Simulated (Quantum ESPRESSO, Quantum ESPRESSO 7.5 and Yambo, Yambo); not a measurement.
# Beyond one shot: HfS2 (1T monolayer)

How far does self-consistency move the gap of HfS2 (1T monolayer)?

Calculated with Quantum ESPRESSO 7.5 and Yambo 5.3.0; PBE and many-body steps on it, plane waves.

Most raw output is cut from this account.

## Step 1: Set-up

The cell holds 3 atoms: 1 Hf and 2 S. Cell: a = 3.650 Å, b = 3.650 Å, c = 16.000 Å, α = 90.0°, β = 90.0°, γ = 120.0°. Vacuum lies along c.

The structure was relaxed with PBE. The runs that relaxed it are not among those shown. Spin-orbit coupling is left out unless a step names it.

## Step 2: Empty states on the mesh, 6×6×1 mesh, 98 bands

This step: Quantum ESPRESSO 7.5; DFT, PBE, plane waves, norm-conserving pseudopotentials.

The sums over transitions need many empty states on a uniform mesh; this step solves for them.

The input, pw.in:

```
&control
  calculation = 'nscf'
  prefix = 'x'
  outdir = 'o'
  pseudo_dir = 'pseudo'
/
&system
  ibrav = 0
  nat = 3
  ntyp = 2
  ecutwfc = 50.0
  nbnd = 98
  force_symmorphic = .true.
/
&electrons
  conv_thr = 1e-9
  electron_maxstep = 80
  diago_full_acc = .true.
  diago_thr_init = 5e-6
/
ATOMIC_SPECIES
  Hf 178.49 Hf.upf
  S 32.06 S.upf
CELL_PARAMETERS angstrom
  3.6503442971 -0.0000000003 0.0000000000
  -1.8251721483 3.1612908940 0.0000000000
  0.0000000000 0.0000000000 16.0000000000
ATOMIC_POSITIONS crystal
  Hf 0.0000000000 0.0000000000 0.5000000000
  S 0.3333333333 0.6666666667 0.5903232058
  S 0.6666666667 0.3333333333 0.4096767942
K_POINTS automatic
  6 6 1 0 0 0
```

The run is started by

```
$ OMP_NUM_THREADS=1 mpirun -n 4 pw.x -nk 4 -in pw.in > pw.out
```

It took 15 s on 4 MPI ranks of Arm Neoverse V1, shared host; peak memory 0.5 GiB; 61 s of CPU time.

This step gave:

```
gap                                                           : 1.333 eV
k of the valence top                                          : 0, 0, 0
k of the conduction bottom                                    : 0, -0.5, 0
least direct gap                                              : 2.101 eV
k points computed                                             : 7
lowest point of the top converged band, above the valence top : 33.53 eV
```

On this mesh the gap is 1.333 eV.

The density comes from a self-consistent run that is not shown.

## Step 3: Conversion and set-up

This step: Yambo 5.3.0; conversion and set-up on PBE, plane waves, norm-conserving pseudopotentials.

The states are converted to the many-body program's format and the q mesh is built.

The run is started by

```
$ (cd o/x.save; p2y > p2y.log; mv SAVE ../..); yambo > setup.log
```

## Step 4: G0W0

Now the one-shot GW correction: screening in the RPA, then the self-energy of the levels asked for.

This step: G0W0 on PBE, plane waves, norm-conserving pseudopotentials.

The input, gw1.in:

```
HF_and_locXC
gw0
dyson
ppa
em1d
rim_cut
rim_w
RandQpts= 3000000
RandGvec= 100 RL
CUTGeo= "slab z"
RandGvecW= 9 RL
EXXRLvcs= 50 Ry
VXCRLvcs= 200 Ry
Chimod= "HARTREE"
% BndsRnXp
 1 | 98 |
%
NGsBlkXp= 8 Ry
% LongDrXp
 1 | 1 | 0 |
%
% GbndRnge
 1 | 98 |
%
DysSolver= "n"
ExtendOut
PPAPntXp= 27.21138 eV
% QPkrange
 1 | 7 | 5 | 17 |
%
```

The run is started by

```
$ OMP_NUM_THREADS=1 mpirun -n 4 yambo -F gw1.in -J gw1 -C gw1 > gw1.log
```

This step gave:

| Property | Result |
| --- | --- |
| G0W0 gap on the mesh | 2.979 eV |
| starting gap on the mesh | 1.333 eV |
| k of the valence top | 0, 0, 0 |
| k of the conduction bottom | 0, -0.5, 0 |
| least direct G0W0 gap on the computed points | 4.005 eV |
| Z at the valence top | 0.7591 |
| Z at the conduction bottom | 0.7744 |

The gap on the mesh goes from 1.33 eV to 2.98 eV, a correction of +1.65 eV.

## Step 5: evGW0, cycle 1

This step: evGW0 on PBE, plane waves, norm-conserving pseudopotentials.

gw2.in, as its differences from gw1.in of step 4:

```diff
@@ -30 +30,2 @@
 %
+GfnQPdb= "E < ./gw1/ndb.QP"
```

The run is started by

```
$ OMP_NUM_THREADS=1 mpirun -n 4 yambo -F gw2.in -J gw2,gw1_W -C gw2 > gw2.log
```

This step gave:

| Item | Value |
| --- | --- |
| quasiparticle gap on the mesh | 3.235 eV |
| gap of the density functional on the mesh | 1.333 eV |
| k of the valence top | 0, 0, 0 |
| k of the conduction bottom | 0, -0.5, 0 |
| least direct quasiparticle gap on the computed points | 4.322 eV |
| Z at the valence top | 0.7648 |
| Z at the conduction bottom | 0.8088 |

Against G0W0 in Yambo (6×6×1 mesh, 98 bands, screening to 108.8 eV, Godby-Needs plasmon pole), the gap moves by +0.256 eV.

The program's own table gives 3.550 eV, which is too large where the input levels are shifted: this version takes Σc at the unshifted level E₀, yet steps from the shifted one. The value above is the Newton step from E₀, E₀ + Z(Σc + Σx − Vxc), rebuilt from the printed columns.

## Step 6: evGW0, cycle 2

The corrected levels of the last cycle go back in.

gw3.in, as its differences from gw2.in of step 5:

```diff
@@ -30,2 +30,2 @@
 %
-GfnQPdb= "E < ./gw1/ndb.QP"
+GfnQPdb= "E < ./gw2_fix/ndb.QP"
```

The run is started by

```
$ OMP_NUM_THREADS=1 mpirun -n 4 yambo -F gw3.in -J gw3,gw1_W -C gw3 > gw3.log
```

Numbers from this step:

| Quantity | Value |
| --- | --- |
| quasiparticle gap on the mesh | 3.273 eV |
| gap of the density functional on the mesh | 1.333 eV |
| k of the valence top | 0, 0, 0 |
| k of the conduction bottom | 0, -0.5, 0 |
| least direct quasiparticle gap on the computed points | 4.370 eV |

Against the cycle before, the gap moves by +0.038 eV.

The program's own table gives 3.629 eV, which is too large where the input levels are shifted: this version takes Σc at the unshifted level E₀, yet steps from the shifted one. The value above is the Newton step from E₀, E₀ + Z(Σc + Σx − Vxc), rebuilt from the printed columns.

## Step 7: evGW0, cycle 3

gw4.in, as its differences from gw3.in of step 6:

```diff
@@ -30,2 +30,2 @@
 %
-GfnQPdb= "E < ./gw2_fix/ndb.QP"
+GfnQPdb= "E < ./gw3_fix/ndb.QP"
```

The run is started by

```
$ OMP_NUM_THREADS=1 mpirun -n 4 yambo -F gw4.in -J gw4,gw1_W -C gw4 > gw4.log
```

This step gave:

* quasiparticle gap on the mesh: 3.279 eV
* gap of the density functional on the mesh: 1.333 eV
* k of the valence top: 0, 0, 0
* k of the conduction bottom: 0, -0.5, 0
* least direct quasiparticle gap on the computed points: 4.378 eV

Against the cycle before, the gap moves by +0.006 eV.

The program's own table gives 3.640 eV, which is too large where the input levels are shifted: this version takes Σc at the unshifted level E₀, yet steps from the shifted one. The value above is the Newton step from E₀, E₀ + Z(Σc + Σx − Vxc), rebuilt from the printed columns.

## Step 8: evGW, cycle 1

This step: evGW on PBE, plane waves, norm-conserving pseudopotentials.

gw5.in, as its differences from gw4.in of step 7:

```diff
@@ -30,2 +30,3 @@
 %
-GfnQPdb= "E < ./gw3_fix/ndb.QP"
+GfnQPdb= "E < ./gw1/ndb.QP"
+XfnQPdb= "E < ./gw1/ndb.QP"
```

The run is started by

```
$ OMP_NUM_THREADS=1 mpirun -n 4 yambo -F gw5.in -J gw5 -C gw5 > gw5.log
```

Numbers from this step:

* quasiparticle gap on the mesh: 3.594 eV
* gap of the density functional on the mesh: 1.333 eV
* k of the valence top: 0, 0, 0
* k of the conduction bottom: 0, -0.5, 0
* least direct quasiparticle gap on the computed points: 4.718 eV

Against G0W0 in Yambo (6×6×1 mesh, 98 bands, screening to 108.8 eV, Godby-Needs plasmon pole), the gap moves by +0.615 eV.

The program's own table gives 3.864 eV, which is too large where the input levels are shifted: this version takes Σc at the unshifted level E₀, yet steps from the shifted one. The value above is the Newton step from E₀, E₀ + Z(Σc + Σx − Vxc), rebuilt from the printed columns.

## Step 9: evGW, cycle 2

gw6.in, as its differences from gw5.in of step 8:

```diff
@@ -30,3 +30,3 @@
 %
-GfnQPdb= "E < ./gw1/ndb.QP"
-XfnQPdb= "E < ./gw1/ndb.QP"
+GfnQPdb= "E < ./gw5_fix/ndb.QP"
+XfnQPdb= "E < ./gw5_fix/ndb.QP"
```

The run is started by

```
$ OMP_NUM_THREADS=1 mpirun -n 4 yambo -F gw6.in -J gw6 -C gw6 > gw6.log
```

This step gave:

```yaml
quasiparticle_gap_on_the_mesh: 3.788 eV
gap_of_the_density_functional_on_the_mesh: 1.333 eV
k_of_the_valence_top: 0, 0, 0
k_of_the_conduction_bottom: 0, -0.5, 0
least_direct_quasiparticle_gap_on_the_computed_points: 4.940 eV
```

Against the cycle before, the gap moves by +0.194 eV.

The program's own table gives 4.124 eV, which is too large where the input levels are shifted: this version takes Σc at the unshifted level E₀, yet steps from the shifted one. The value above is the Newton step from E₀, E₀ + Z(Σc + Σx − Vxc), rebuilt from the printed columns.

## Step 10: evGW, cycle 3

gw7.in, as its differences from gw6.in of step 9:

```diff
@@ -30,3 +30,3 @@
 %
-GfnQPdb= "E < ./gw5_fix/ndb.QP"
-XfnQPdb= "E < ./gw5_fix/ndb.QP"
+GfnQPdb= "E < ./gw6_fix/ndb.QP"
+XfnQPdb= "E < ./gw6_fix/ndb.QP"
```

The run is started by

```
$ OMP_NUM_THREADS=1 mpirun -n 4 yambo -F gw7.in -J gw7 -C gw7 > gw7.log
```

This step gave:

| Property | Result |
| --- | --- |
| quasiparticle gap on the mesh | 3.846 eV |
| gap of the density functional on the mesh | 1.333 eV |
| k of the valence top | 0, 0, 0 |
| k of the conduction bottom | 0, -0.5, 0 |
| least direct quasiparticle gap on the computed points | 5.006 eV |

Against the cycle before, the gap moves by +0.058 eV.

The program's own table gives 4.200 eV, which is too large where the input levels are shifted: this version takes Σc at the unshifted level E₀, yet steps from the shifted one. The value above is the Newton step from E₀, E₀ + Z(Σc + Σx − Vxc), rebuilt from the printed columns.

## Step 11: evGW, cycle 4

gw8.in, as its differences from gw7.in of step 10:

```diff
@@ -30,3 +30,3 @@
 %
-GfnQPdb= "E < ./gw6_fix/ndb.QP"
-XfnQPdb= "E < ./gw6_fix/ndb.QP"
+GfnQPdb= "E < ./gw7_fix/ndb.QP"
+XfnQPdb= "E < ./gw7_fix/ndb.QP"
```

The run is started by

```
$ OMP_NUM_THREADS=1 mpirun -n 4 yambo -F gw8.in -J gw8 -C gw8 > gw8.log
```

This step gave:

* quasiparticle gap on the mesh: 3.863 eV
* gap of the density functional on the mesh: 1.333 eV
* k of the valence top: 0, 0, 0
* k of the conduction bottom: 0, -0.5, 0
* least direct quasiparticle gap on the computed points: 5.026 eV

Against the cycle before, the gap moves by +0.017 eV.

The program's own table gives 4.222 eV, which is too large where the input levels are shifted: this version takes Σc at the unshifted level E₀, yet steps from the shifted one. The value above is the Newton step from E₀, E₀ + Z(Σc + Σx − Vxc), rebuilt from the printed columns.

## Step 12: evGW, cycle 5

gw9.in, as its differences from gw8.in of step 11:

```diff
@@ -30,3 +30,3 @@
 %
-GfnQPdb= "E < ./gw7_fix/ndb.QP"
-XfnQPdb= "E < ./gw7_fix/ndb.QP"
+GfnQPdb= "E < ./gw8_fix/ndb.QP"
+XfnQPdb= "E < ./gw8_fix/ndb.QP"
```

The run is started by

```
$ OMP_NUM_THREADS=1 mpirun -n 4 yambo -F gw9.in -J gw9 -C gw9 > gw9.log
```

This step gave:

```
quasiparticle gap on the mesh                         : 3.868 eV
gap of the density functional on the mesh             : 1.333 eV
k of the valence top                                  : 0, 0, 0
k of the conduction bottom                            : 0, -0.5, 0
least direct quasiparticle gap on the computed points : 5.031 eV
```

Against the cycle before, the gap moves by +0.004 eV.

The program's own table gives 4.228 eV, which is too large where the input levels are shifted: this version takes Σc at the unshifted level E₀, yet steps from the shifted one. The value above is the Newton step from E₀, E₀ + Z(Σc + Σx − Vxc), rebuilt from the printed columns.

## Step 13: Side by side

```csv
run,mesh,bands,screening cutoff (eV),DFT gap (eV),gap on the mesh (eV),direct (eV)
G0W0,6×6×1,98,108.8,1.333,2.979,4.005
"evGW0, cycle 1",6×6×1,98,108.8,1.333,3.235,4.322
"evGW0, cycle 2",6×6×1,98,108.8,1.333,3.273,4.370
"evGW0, cycle 3",6×6×1,98,108.8,1.333,3.279,4.378
"evGW, cycle 1",6×6×1,98,108.8,1.333,3.594,4.718
"evGW, cycle 2",6×6×1,98,108.8,1.333,3.788,4.940
"evGW, cycle 3",6×6×1,98,108.8,1.333,3.846,5.006
"evGW, cycle 4",6×6×1,98,108.8,1.333,3.863,5.026
"evGW, cycle 5",6×6×1,98,108.8,1.333,3.868,5.031
```

## Step 14: Results

* G0W0: 2.979 eV
* evGW0, cycle 1: 3.235 eV
* evGW0, cycle 2: 3.273 eV
* evGW0, cycle 3: 3.279 eV
* evGW, cycle 1: 3.594 eV
* evGW, cycle 2: 3.788 eV
* evGW, cycle 3: 3.846 eV
* evGW, cycle 4: 3.863 eV
* evGW, cycle 5: 3.868 eV
* known limits: not at the basis limit; no spin-orbit coupling

**Reading.** evGW0 ends at 3.28 eV, +0.30 eV from G0W0, after 3 cycles; the last moved the gap by 0.006 eV. evGW ends at 3.87 eV, +0.89 eV from G0W0, after 5 cycles; the last moved the gap by 0.004 eV. Bands and cutoff are finite, so the gap is not at the basis limit. The miss can reach some tenths of an eV and take either sign; the mesh is an error of its own. The many-body steps are scalar-relativistic: spin-orbit coupling is not in them.

[Paths, hosts, dates, memory and timing lines, banners, echoed tables and standing remarks are left out of the program output.]

[Logs are printed without paths, hosts, clocks, repeated set-up lines and the standing remarks that a program may print on its own settings, such as how far it seeks lower states.]

[Runs of the session that timed out or met a known fault of the program may be left out.]

[Hosts, paths, dates, database ids (printed as entryN), source tags and the programs' standing remarks are cut or masked in the printed files.]
